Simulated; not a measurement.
# Effective band structure of AlIn3As4 (In on 75 % of the Al sites, one arrangement), part 2 of 2

How much of the parent's band structure survives the second element in AlIn3As4 (In on 75 % of the Al sites, one arrangement)? Spin–orbit coupling is left out of the bands unless a step names it.

DFT, LDA, plane-wave PAW, scalar-relativistic; PAW set soft_1.

So far: The starting structure; Relaxation; Effective bands.

The structure was built from a prototype and need not be the compound's stable phase.

### Step 3. Effective bands (continued)

A(k,E), total over k along the path and E. Zero: Fermi level.

Values in eV⁻¹, 12 rows by 16 columns, each cell a mean:
```
1.4 1.7 2.2 2.6 2.3 1.0 0.1 0.1 0.1 0.1 0.8 0.1 0.3 1.5 2.0 2.4
0.0 0.1 0.1 0.2 0.6 0.9 0.3 0.1 0.0 0.4 0.2 0.1 0.2 0.2 0.5 0.6
0.0 0.1 0.1 0.1 0.1 0.7 1.5 0.9 0.5 0.7 0.5 0.9 0.8 0.9 0.3 0.1
0.7 0.8 0.9 0.8 0.2 0.4 0.2 0.8 1.4 0.9 0.5 0.0 0.0 0.1 0.7 0.3
0.4 0.1 0.1 0.5 1.7 0.1 0.0 0.0 0.1 0.0 0.0 0.0 0.0 0.0 0.2 1.6
1.1 1.6 1.9 1.7 2.1 1.7 0.3 0.0 0.0 0.0 0.0 0.0 0.5 0.9 1.5 1.9
0.7 0.3 0.1 0.5 0.2 0.7 1.6 0.6 0.1 0.1 0.4 0.9 0.5 0.6 0.6 0.3
0.1 0.1 0.3 0.4 0.0 0.5 0.2 1.4 1.9 1.7 0.6 0.1 0.6 0.5 0.6 0.0
0.0 0.0 0.7 0.0 0.0 0.1 0.6 0.0 0.0 0.4 1.0 1.0 0.5 0.6 0.1 0.0
0.0 0.3 0.1 0.0 0.0 0.0 0.3 0.3 0.0 0.0 0.0 0.1 0.4 0.4 0.0 0.0
0.7 0.6 0.0 0.0 0.0 0.0 0.1 0.8 0.5 0.5 0.7 1.0 0.6 0.0 0.0 0.0
0.4 0.0 0.0 0.0 0.0 0.0 0.0 0.0 0.6 0.5 0.2 0.1 0.0 0.0 0.0 0.0
```
Columns: k along the path (Å⁻¹) from 0 to 3.46 (not evenly spaced); rows upwards: E (eV) from -6.7 to 4.68.

Peaks of A(k,E) at the labelled points: for each region the eleven nearest the zero at most, each over 6 % of that point's highest, and the highest may be left out; weight and spread sum the levels within three half widths or 0.3 eV, so near peaks share levels. Peaks of the spectral function, the first 40 of 42 rows:

| point | weight on | E (eV) | A (1/eV) | weight near the peak | rms spread of levels (eV) |
| --- | --- | --- | --- | --- | --- |
| L | total | -5.88 | 4.236 | 1.003 | 0.111 |
| L | total | -5.66 | 2.317 | 1.003 | 0.111 |
| L | total | -1.16 | 3.483 | 1.922 | 0.11 |
| L | total | -0.98 | 5.915 | 1.922 | 0.11 |
| L | total | -0.86 | 4.103 | 1.457 | 0.061 |
| L | total | 0.82 | 2.881 | 0.911 | 0.115 |
| L | total | 1.06 | 3.137 | 0.911 | 0.115 |
| L | total | 1.42 | 0.615 | 0.112 | 0.092 |
| L | total | 4.36 | 3.315 | 1.437 | 0.119 |
| L | total | 4.62 | 4.95 | 1.93 | 0.155 |
| Γ | total | -0.08 | 13.8 | 3.588 | 0.043 |
| Γ | total | 0 | 14.49 | 3.588 | 0.043 |
| Γ | total | 3.86 | 14.88 | 2.755 | 0.022 |
| X | total | -5.88 | 5.336 | 0.997 | 0.084 |
| X | total | -5.66 | 1.261 | 0.997 | 0.084 |
| X | total | -2.36 | 7.151 | 1.947 | 0.065 |
| X | total | 0.82 | 0.52 | 0.089 | 0.092 |
| X | total | 1.4 | 4.731 | 1.388 | 0.117 |
| X | total | 1.64 | 3.294 | 1.388 | 0.117 |
| X | total | 2.24 | 3.06 | 0.475 | 0 |
| U | total | -5.74 | 4.57 | 0.976 | 0.055 |
| U | total | -5.62 | 2.528 | 0.976 | 0.055 |
| U | total | -3.38 | 5.961 | 0.955 | 0 |
| U | total | -2 | 5.468 | 0.964 | 0.076 |
| U | total | -1.74 | 0.597 | 0.947 | 0.09 |
| U | total | 1.84 | 4.117 | 0.93 | 0.133 |
| U | total | 2.12 | 1.943 | 0.93 | 0.133 |
| U | total | 3.06 | 0.448 | 0.088 | 0.081 |
| U | total | 3.88 | 0.525 | 0.116 | 0.108 |
| U | total | 4.1 | 0.514 | 0.953 | 0.133 |
| U | total | 4.36 | 5.34 | 0.883 | 0.058 |
| K | total | -5.74 | 4.57 | 0.976 | 0.055 |
| K | total | -5.62 | 2.528 | 0.976 | 0.055 |
| K | total | -3.38 | 5.961 | 0.955 | 0 |
| K | total | -2 | 5.468 | 0.964 | 0.076 |
| K | total | -1.74 | 0.597 | 0.947 | 0.09 |
| K | total | 1.84 | 4.117 | 0.93 | 0.133 |
| K | total | 2.12 | 1.943 | 0.93 | 0.133 |
| K | total | 3.06 | 0.448 | 0.088 | 0.081 |
| K | total | 3.88 | 0.525 | 0.116 | 0.108 |

The DOS has structure finer than the step of the table below, so its rows give means over 1 eV, whole bins alone (the curve runs from -16.3 to 4.42 eV). Peaks (eV: height): total -14.2: 193; As 4p -5.7: 10.2, -2.7: 11.6, -1.8: 10.1, -1.0: 10.8; As 4s -14.4: 2.46, -11.4: 2.80, -10.5: 9.97, -10.0: 10.0; In 5p -2.7: 4.46, 2.0: 3.73, 3.3: 4.00, 4.1: 6.42; In 5s -5.7: 9.08, 2.0: 3.20, 2.9: 2.82, 4.3: 1.40.

DOS against E, zero at the Fermi level; means over each step; 7 of 8 lines; values in states/eV/cell:

| E (eV) | total | As 4p | As 4s | In 5p | In 5s | Al 3p | Al 3s |
| --- | --- | --- | --- | --- | --- | --- | --- |
| -15 | 2.71 | 0.00788 | 0.132 | 0.0193 | 0.00304 | 0.00241 | 0.00122 |
| -14 | 57.3 | 0.304 | 0.501 | 0.0711 | 0.0164 | 0.0225 | 0.00629 |
| -13 | 0 | 0 | 0 | 0 | 0 | 0 | 0 |
| -12 | 0.902 | 0.0160 | 0.524 | 0.0716 | 0.188 | 0.0228 | 0.0621 |
| -11 | 6.61 | 0.151 | 3.98 | 0.883 | 0.724 | 0.376 | 0.237 |
| -10 | 8.49 | 0.0901 | 5.63 | 1.40 | 0.330 | 0.455 | 0.103 |
| -9 | 0 | 0 | 0 | 0 | 0 | 0 | 0 |
| -8 | 0 | 0 | 0 | 0 | 0 | 0 | 0 |
| -7 | 0 | 0 | 0 | 0 | 0 | 0 | 0 |
| -6 | 6.14 | 2.82 | 0.131 | 0.270 | 2.41 | 0.106 | 0.354 |
| -5 | 6.37 | 2.99 | 0.453 | 0.350 | 1.73 | 0.140 | 0.649 |
| -4 | 2.02 | 0.983 | 0.252 | 0.124 | 0.407 | 0.0654 | 0.164 |
| -3 | 10.3 | 6.08 | 0.274 | 2.34 | 0.419 | 0.910 | 0.163 |
| -2 | 12.8 | 8.52 | 0.180 | 2.60 | 0.306 | 1.01 | 0.0809 |
| -1 | 8.92 | 6.69 | 0.0362 | 1.71 | 0.0681 | 0.270 | 0.0215 |
| 0 | 1.43 | 1.17 | 0.0135 | 0.178 | 0.0154 | 0.0125 | 0.00481 |
| 1 | 1.17 | 0.168 | 0.223 | 0.252 | 0.275 | 0.130 | 0.0743 |
| 2 | 8.91 | 2.00 | 1.16 | 2.18 | 1.57 | 0.985 | 0.374 |
| 3 | 10.3 | 2.76 | 0.884 | 2.63 | 1.54 | 0.865 | 0.533 |

Sums over each group's atoms; a table of it gives point samples, which can step over narrow peaks. DOS of the group against E, zero at the Fermi level; 7 of 14 lines; values in states/eV:

| E (eV) | As9: As 4p | As10: As 4p | As11: As 4p | In1: In 5p | As9: As 4s | In1: In 5s | Al2: Al 3p |
| --- | --- | --- | --- | --- | --- | --- | --- |
| -15 | 0 | 0 | 0 | 0 | 0 | 0 | 0 |
| -14 | 0.0491 | 0.0126 | 0.0319 | 0.00481 | 0.00396 | 5.3e-4 | 0.00226 |
| -13 | 0 | 0 | 0 | 0 | 0 | 0 | 0 |
| -12 | 0.00181 | 8.3e-4 | 9.9e-4 | 0.0106 | 0.115 | 0.0618 | 0.00485 |
| -11 | 0.0954 | 0.0434 | 0.0521 | 0.673 | 2.11 | 0.596 | 0.382 |
| -10 | 0.0487 | 0.0239 | 0.0155 | 1.44 | 4.24 | 0.190 | 0.546 |
| -9 | 0 | 0 | 0 | 0 | 0 | 0 | 0 |
| -8 | 0 | 0 | 0 | 0 | 0 | 0 | 0 |
| -7 | 0 | 0 | 0 | 0 | 0 | 0 | 0 |
| -6 | 0.273 | 0.0915 | 0.183 | 0.0310 | 0.00821 | 0.319 | 0.0219 |
| -5 | 0.853 | 0.539 | 0.368 | 0.138 | 0.159 | 0.614 | 0.106 |
| -4 | 0.317 | 0.248 | 0.0885 | 0.0429 | 0.0930 | 0.168 | 0.0178 |
| -3 | 2.40 | 1.31 | 1.08 | 1.21 | 0.133 | 0.229 | 0.693 |
| -2 | 4.93 | 2.77 | 1.99 | 2.17 | 0.141 | 0.309 | 1.01 |
| -1 | 4.63 | 1.93 | 2.88 | 1.62 | 0.0331 | 0.0820 | 0.324 |
| 0 | 0.281 | 0.0860 | 0.194 | 0.0408 | 0.0235 | 0.0374 | 0.00311 |
| 1 | 0.0788 | 0.0497 | 0.0377 | 0.159 | 0.147 | 0.258 | 0.131 |
| 2 | 1.61 | 0.868 | 0.647 | 2.13 | 0.982 | 1.91 | 1.63 |
| 3 | 2.07 | 0.935 | 1.06 | 2.01 | 0.559 | 1.24 | 0.990 |
| 4 | 1.27 | 0.729 | 0.609 | 3.59 | 0.205 | 0.371 | 1.36 |

Simulated valence spectra by photon energy, shown to 13 eV, since a deeper line would dwarf them at some energies; the 100 % can be that line's tail at the edge; this run's widths, added to any smearing of the DOS itself: Gaussian 0.2 eV, Lorentzian 0.05 eV plus 0.03 an eV of depth. Table of intensity by binding energy, zero at the Fermi level; values in % of the maximum within 13 eV:

| binding energy (eV) | 21.2 eV | 150 eV | 1486.7 eV | 2150 eV | 9251.7 eV |
| --- | --- | --- | --- | --- | --- |
| -1.0 | 0.637 | 0.470 | 1.00 | 0.834 | 0.325 |
| -0.5 | 1.08 | 0.706 | 1.32 | 1.11 | 0.441 |
| 0.0 | 8.84 | 4.66 | 6.19 | 5.43 | 2.33 |
| 0.5 | 36.6 | 16.9 | 22.0 | 19.3 | 7.12 |
| 1.0 | 89.1 | 42.7 | 53.5 | 47.3 | 18.9 |
| 1.5 | 87.7 | 44.6 | 53.7 | 47.8 | 20.5 |
| 2.0 | 99.7 | 56.9 | 63.5 | 57.2 | 27.1 |
| 2.5 | 64.5 | 37.7 | 41.0 | 36.8 | 17.2 |
| 3.0 | 58.2 | 37.5 | 40.4 | 36.8 | 19.5 |
| 3.5 | 27.8 | 21.5 | 22.0 | 20.2 | 12.0 |
| 4.0 | 11.2 | 12.7 | 12.9 | 12.2 | 9.35 |
| 4.5 | 16.8 | 20.5 | 20.3 | 19.4 | 16.2 |
| 5.0 | 26.1 | 31.5 | 30.0 | 28.8 | 24.3 |
| 5.5 | 58.8 | 69.1 | 65.4 | 63.6 | 57.4 |
| 6.0 | 15.4 | 18.1 | 19.0 | 18.3 | 16.4 |
| 6.5 | 2.53 | 3.46 | 5.19 | 4.63 | 3.15 |
| 7.0 | 1.17 | 2.09 | 4.16 | 3.56 | 2.01 |
| 7.5 | 0.738 | 1.88 | 4.30 | 3.62 | 1.90 |
| 8.0 | 0.554 | 2.15 | 4.97 | 4.20 | 2.24 |
| 8.5 | 0.492 | 2.99 | 6.29 | 5.40 | 3.14 |
| 9.0 | 0.563 | 5.26 | 9.14 | 8.10 | 5.48 |
| 9.5 | 1.15 | 15.2 | 19.5 | 18.4 | 15.5 |
| 10.0 | 5.36 | 80.8 | 83.3 | 82.9 | 81.6 |
| 10.5 | 6.26 | 95.2 | 95.3 | 95.2 | 95.0 |
| 11.0 | 3.69 | 55.8 | 60.8 | 59.3 | 56.0 |
| 11.5 | - | 31.0 | 42.3 | 39.2 | 31.9 |
| 12.0 | - | 12.3 | 33.6 | 27.9 | 13.8 |
| 12.5 | - | 5.85 | 43.3 | 33.2 | 8.27 |

Maxima picked by a test of local sharpness, so broad peaks and shoulders can be missing; peaks within 0.45 eV of a curve's cut are left out. Valence peaks, by row, the first 40 of 41 rows:

| photon energy (eV) | binding energy (eV) | height (% of the maximum within 13 eV) | main shell | its share (%) |
| --- | --- | --- | --- | --- |
| 21.2 | 10.35 | 6.521 | In 5p | 67.83 |
| 21.2 | 5.6 | 63.63 | As 4p | 95.14 |
| 21.2 | 4.35 | 16.84 | As 4p | 94.25 |
| 21.2 | 3.15 | 58.92 | As 4p | 89.08 |
| 21.2 | 2.7 | 87.8 | As 4p | 89.83 |
| 21.2 | 1.9 | 100 | As 4p | 91.42 |
| 21.2 | 1.05 | 92.2 | As 4p | 93.01 |
| 21.2 | 0.6 | 41.93 | As 4p | 94.32 |
| 21.2 | 0.25 | 28.34 | As 4p | 95.69 |
| 150 | 14.25 | 99.18 | In 4d | 89.8 |
| 150 | 10.35 | 100 | As 4s | 87.19 |
| 150 | 5.6 | 74.52 | In 5s | 40.78 |
| 150 | 4.35 | 20.38 | As 4p | 34.37 |
| 150 | 3.2 | 38.58 | As 4p | 60.05 |
| 150 | 2.7 | 52.64 | As 4p | 66.11 |
| 150 | 1.95 | 56.98 | As 4p | 70.69 |
| 150 | 1.05 | 44.31 | As 4p | 85.39 |
| 1487 | 14.25 | 1703 | In 4d | 99.49 |
| 1487 | 10.3 | 100 | As 4s | 69.79 |
| 1487 | 5.6 | 71.2 | As 4p | 44.32 |
| 1487 | 4.35 | 20.15 | As 4p | 41.08 |
| 1487 | 3.2 | 41.53 | As 4p | 65.91 |
| 1487 | 2.7 | 57.51 | As 4p | 71.49 |
| 1487 | 1.9 | 64.71 | As 4p | 73.65 |
| 1487 | 1.05 | 55.28 | As 4p | 80.86 |
| 1487 | 0.6 | 25.11 | As 4p | 82.11 |
| 2150 | 14.25 | 1273 | In 4d | 99.3 |
| 2150 | 10.3 | 100 | As 4s | 75.01 |
| 2150 | 5.6 | 69.55 | In 5s | 44.21 |
| 2150 | 4.35 | 19.29 | As 4p | 37.38 |
| 2150 | 3.2 | 37.91 | As 4p | 62.9 |
| 2150 | 2.7 | 52.09 | As 4p | 68.76 |
| 2150 | 1.9 | 58.41 | As 4p | 71.08 |
| 2150 | 1.05 | 48.88 | As 4p | 79.67 |
| 9252 | 14.25 | 202.7 | In 4d | 95.49 |
| 9252 | 10.35 | 100 | As 4s | 88.52 |
| 9252 | 5.6 | 64.1 | In 5s | 72.35 |
| 9252 | 3.2 | 20.5 | As 4p | 39.3 |
| 9252 | 2.75 | 26.17 | As 4p | 45.84 |
| 9252 | 1.85 | 28.63 | As 4p | 48.84 |

Shapes are the site's partial DOS without matrix elements, which overweights lines from ligand s bands. Table of intensity by emission energy less the core level's binding energy, zero at the Fermi level; read off at these points; 7 of 10 lines; values in % of the unpolarised maximum:

| emission energy less the core level's binding energy (eV) | Al K-beta | Al K-beta, E along x | Al K-beta, E along y | Al K-beta, E along z | Al L2,3 | As K-beta valence | As K-beta valence, E along x |
| --- | --- | --- | --- | --- | --- | --- | --- |
| -16.00 | 0.564 | 0.539 | 0.576 | 0.576 | 0.123 | 1.89 | 1.90 |
| -15.50 | 0.757 | 0.722 | 0.774 | 0.774 | 0.166 | 2.27 | 2.28 |
| -15.00 | 1.22 | 1.16 | 1.25 | 1.25 | 0.286 | 2.78 | 2.79 |
| -14.50 | 2.33 | 2.20 | 2.39 | 2.39 | 0.933 | 3.27 | 3.28 |
| -14.00 | 2.13 | 2.01 | 2.19 | 2.19 | 0.557 | 3.46 | 3.46 |
| -13.50 | 1.75 | 1.66 | 1.79 | 1.79 | 0.446 | 3.36 | 3.36 |
| -13.00 | 2.13 | 2.02 | 2.19 | 2.19 | 0.647 | 3.30 | 3.30 |
| -12.50 | 3.28 | 3.11 | 3.37 | 3.37 | 1.31 | 3.44 | 3.44 |
| -12.00 | 6.45 | 6.09 | 6.64 | 6.64 | 5.47 | 3.78 | 3.78 |
| -11.50 | 14.6 | 13.6 | 15.1 | 15.1 | 14.8 | 4.29 | 4.29 |
| -11.00 | 29.3 | 27.2 | 30.3 | 30.3 | 19.7 | 4.86 | 4.86 |
| -10.50 | 45.3 | 43.9 | 46.0 | 46.0 | 20.1 | 5.36 | 5.37 |
| -10.38 | 45.9 | 44.9 | 46.3 | 46.3 | 18.2 | 5.47 | 5.48 |
| -10.00 | 33.8 | 32.8 | 34.3 | 34.3 | 8.66 | 5.80 | 5.81 |
| -9.50 | 12.3 | 11.9 | 12.5 | 12.5 | 1.82 | 6.35 | 6.36 |
| -9.00 | 5.39 | 5.20 | 5.48 | 5.48 | 0.885 | 7.24 | 7.24 |
| -8.50 | 3.31 | 3.19 | 3.36 | 3.36 | 0.664 | 8.63 | 8.63 |
| -8.00 | 2.54 | 2.45 | 2.58 | 2.58 | 0.645 | 10.7 | 10.7 |
| -7.50 | 2.34 | 2.26 | 2.38 | 2.38 | 0.778 | 14.0 | 14.0 |
| -7.00 | 2.61 | 2.49 | 2.67 | 2.67 | 1.17 | 19.1 | 19.1 |
| -6.50 | 3.80 | 3.53 | 3.94 | 3.94 | 2.45 | 26.9 | 26.9 |
| -6.00 | 9.19 | 8.00 | 9.79 | 9.79 | 13.7 | 37.3 | 37.3 |
| -5.50 | 18.2 | 17.3 | 18.6 | 18.6 | 98.4 | 45.9 | 45.8 |
| -5.00 | 14.8 | 16.3 | 14.1 | 14.1 | 46.2 | 49.1 | 48.9 |
| -4.50 | 12.7 | 14.1 | 12.0 | 12.0 | 23.0 | 50.8 | 50.5 |
| -4.00 | 15.5 | 16.3 | 15.0 | 15.0 | 16.0 | 56.2 | 55.8 |
| -3.50 | 41.6 | 41.4 | 41.7 | 41.7 | 16.2 | 67.5 | 67.2 |
| -3.00 | 72.9 | 71.0 | 73.8 | 73.8 | 16.0 | 81.9 | 81.7 |
| -2.50 | 92.4 | 89.8 | 93.7 | 93.7 | 5.14 | 94.0 | 94.0 |
| -2.28 | 99.5 | 93.4 | 103 | 103 | 5.96 | 97.6 | 97.7 |
| -2.00 | 87.3 | 81.9 | 90.0 | 90.0 | 12.9 | 99.8 | 100 |
| -1.50 | 52.1 | 53.0 | 51.6 | 51.6 | 4.85 | 96.5 | 96.9 |
| -1.00 | 30.0 | 31.8 | 29.1 | 29.1 | 3.54 | 84.0 | 84.2 |
| -0.50 | 12.1 | 12.3 | 11.9 | 11.9 | 0.279 | 65.3 | 65.3 |
| 0.00 | 5.20 | 5.12 | 5.23 | 5.23 | 0.919 | 46.4 | 46.3 |
| 0.50 | 2.83 | 2.81 | 2.84 | 2.84 | 0.138 | 31.8 | 31.7 |
| 1.00 | 1.91 | 1.89 | 1.92 | 1.92 | 0.112 | 22.1 | 22.1 |

Window up to 4.4 eV. Shell moments, by row:

| element | shell | occupied states an atom | centre of occupied part (eV) | rms width of occupied part (eV) | centre up to the window's top (eV) | rms width up to the window's top (eV) |
| --- | --- | --- | --- | --- | --- | --- |
| In | 5s | 1.102 | -6.053 | 2.617 | -2.783 | 4.72 |
| In | 5p | 1.668 | -4.367 | 3.731 | -0.8058 | 4.701 |
| In | 4d | 9.98 | -14.15 | 0.9209 | -14.13 | 1.058 |
| Al | 3s | 0.9222 | -6.067 | 2.83 | -2.41 | 4.946 |
| Al | 3p | 1.699 | -4.721 | 3.646 | -1.019 | 4.722 |
| As | 4s | 1.513 | -10.01 | 2.381 | -7.831 | 5.222 |
| As | 4p | 3.724 | -2.844 | 2.116 | -1.681 | 3.043 |

The spectra weight each projected shell by its atomic cross section (Dirac–Hartree–Slater) and angular factor, for linear light with the analyser at 0° from the polarisation. Broadening, on top of any smearing of the DOS itself: a Gaussian of 0.2 eV and a Lorentzian of 0.05 eV plus 0.03 times the binding energy (full widths), Fermi edge at 300 K. Curves are cut 10 eV under the photon energy, above any shell that the free atom's threshold puts out of reach, or at the lower edge of the window: 11.2 eV at 21.2 eV, 16.3 eV at 150 eV, 16.3 eV at 1486.7 eV, 16.3 eV at 2150 eV and 16.3 eV at 9251.7 eV. Dipole terms alone, which is rough above 3 keV; no background, satellites or final-state effects.

Share of each shell in the spectrum's area (%), by photon energy:

| shell | 21.2 eV | 150 eV | 1486.7 eV | 2150 eV | 9251.7 eV |
| --- | --- | --- | --- | --- | --- |
| In 5s | 0.0 | 8.9 | 1.9 | 2.7 | 13.2 |
| In 5p | 8.6 | 2.1 | 1.3 | 1.6 | 3.7 |
| In 4d | 0.0 | 18.4 | 82.3 | 77.9 | 39.1 |
| Al 3s | 0.7 | 4.3 | 0.4 | 0.4 | 0.7 |
| Al 3p | 0.1 | 4.4 | 0.1 | 0.0 | 0.0 |
| As 4s | 0.1 | 33.9 | 6.4 | 8.7 | 33.7 |
| As 4p | 90.4 | 28.0 | 7.8 | 8.6 | 9.5 |

Cross sections used, in Mb an electron:

| shell | 21.2 eV | 150 eV | 1486.7 eV | 2150 eV | 9251.7 eV |
| --- | --- | --- | --- | --- | --- |
| In 5s | 0.0079 | 0.016 | 5.0e-4 | 2.6e-4 | 1.4e-5 |
| In 5p | 0.37 | 0.0050 | 2.4e-4 | 1.2e-4 | 3.4e-6 |
| In 4d | - | 0.037 | 0.0031 | 0.0011 | 8.1e-6 |
| Al 3s | 0.15 | 0.028 | 3.5e-4 | 1.4e-4 | 2.9e-6 |
| Al 3p | 0.070 | 0.018 | 4.0e-5 | 1.2e-5 | 5.9e-8 |
| As 4s | 0.0061 | 0.034 | 9.1e-4 | 4.5e-4 | 2.0e-5 |
| As 4p | 1.3 | 0.017 | 5.2e-4 | 2.2e-4 | 3.5e-6 |

States with weight above 0.08 nearest the zero at L of the zone, within the window kept, -5.9 to 4.7 eV (levels that the program groups as degenerate share a row):

| E (eV) | weight, total |
| --- | --- |
| -5.65 | 0.34 |
| -1.17 | 0.47 |
| -1.01 | 0.48 |
| -0.96 | 0.49 |
| -0.86 | 0.49 |
| 0.82 | 0.43 |
| 1.05 | 0.48 |
| 4.36 | 0.48 |
| 4.58 | 0.48 |
| 4.63 | 0.48 |

States with weight above 0.08 nearest the zero at Γ of the zone, within the window kept, -5.9 to 4.7 eV (levels that the program groups as degenerate share a row):

| E (eV) | weight, total |
| --- | --- |
| -0.10 | 0.82 |
| -0.08 | 0.87 |
| -0.01 | 0.97 |
| 0.01 | 0.92 |
| 3.83 | 0.90 |
| 3.85 | 0.90 |
| 3.88 | 0.95 |
| 4.45 | 0.08 |
| 4.64 | 0.09 |

States with weight above 0.08 nearest the zero at X of the zone, within the window kept, -5.9 to 4.7 eV (levels that the program groups as degenerate share a row):

| E (eV) | weight, total |
| --- | --- |
| -5.88 | 0.50 |
| -5.65 | 0.16 |
| -2.45 | 0.48 |
| -2.37 | 0.48 |
| -2.35 | 0.49 |
| -2.27 | 0.50 |
| 1.37 | 0.49 |
| 1.42 | 0.42 |
| 1.64 | 0.48 |
| 2.24 | 0.47 |

States with weight above 0.08 nearest the zero at U of the zone, within the window kept, -5.9 to 4.7 eV (levels that the program groups as degenerate share a row):

| E (eV) | weight, total |
| --- | --- |
| -5.74 | 0.69 |
| -5.61 | 0.29 |
| -3.39 | 0.95 |
| -1.99 | 0.87 |
| 1.83 | 0.64 |
| 2.12 | 0.29 |
| 4.36 | 0.84 |

The largest force component on a free atom is 0.021 eV/Å, so the atoms are at rest for these settings too. At the Fermi level the DOS is 0.62 states/eV a cell, a small value.

### Step 4. Results

```json
{"least gap of the main run, on its meshes and path": "under 0.05 eV or none", "weight of the stored levels near the edges (6 eV each way at most) held by levels of under half a state": "27 %, in 12.4 levels a point", "strongest listed peak within 13 eV of the zero, at 1486.7 eV": "10.3 eV binding, mostly As 4s", "strongest listed peak within 13 eV of the zero, at 21.2 eV": "1.9 eV binding, mostly As 4p"}
```

In AlIn3As4 (In on 75 % of the Al sites, one arrangement), 54 % of the unfolded weight of the stored levels near the edges (6 eV each way at most) lies in levels of weight 0.8 or more, which follow one band of the small cell, and 27 % in levels under 0.5; close or degenerate levels can share a band's weight without a visible splitting, and the cell has no clear gap on its mesh. At 21.2 eV the valence spectrum has its highest listed peaks within 10.8 eV at 1.1 eV (As 4p), 1.9 eV (As 4p), 2.7 eV (As 4p), 3.1 eV (As 4p) and 5.6 eV (As 4p). At 1486.7 eV the valence spectrum has its highest listed peaks within 13 eV at 1.1 eV (As 4p), 1.9 eV (As 4p), 2.7 eV (As 4p), 5.6 eV (mixed, As 4p leading) and 10.3 eV (As 4s), and the deeper In 4d line at 14.2 eV is higher still (without the spin–orbit splitting that a measurement shows). The shell named is the one with most of the intensity, cross sections included, not always the one with most states there. In the main run, from 1486.7 eV towards hard X-rays the As 4s share grows by 27 points, as its cross section falls more slowly with photon energy than those of the shells it gains on. Semilocal functionals put filled localised shells such as In 4d too near the top of the filled states. Spin–orbit coupling is left out, which matters for the heavy atoms here. Point labels of the unfolded spectra are those of the small cell's ideal zone; band tables of other cells use their own zones, and a strained cell shifts the points a little. One cell of 16 atoms and one direction of each star were sampled; over many such cells the split levels would merge into broadened bands.

Wall times of the underlying runs (LDA, AlIn3As4, 16 atoms, k-mesh 4×4×4, cutoff 420 eV), all on 4 threads of Arm Neoverse V2, shared host:

| run | wall time |
| --- | --- |
| relaxation of atoms | 71 s |
| SCF, states at listed k-points and DOS | 1.8 min |

[Logs are printed without paths, hosts, clocks, repeated set-up lines and the standing remarks that a program may print on its own settings, such as how far it seeks lower states.]

[Hosts, paths, dates, database ids (printed as entryN), source tags and the programs' standing remarks are cut or masked in the printed files.]

[Maps of the electrostatic potential energy from the program leave out the sawtooth potential of an applied field or a dipole correction, so their vacuum need not be flat; work functions include it.]
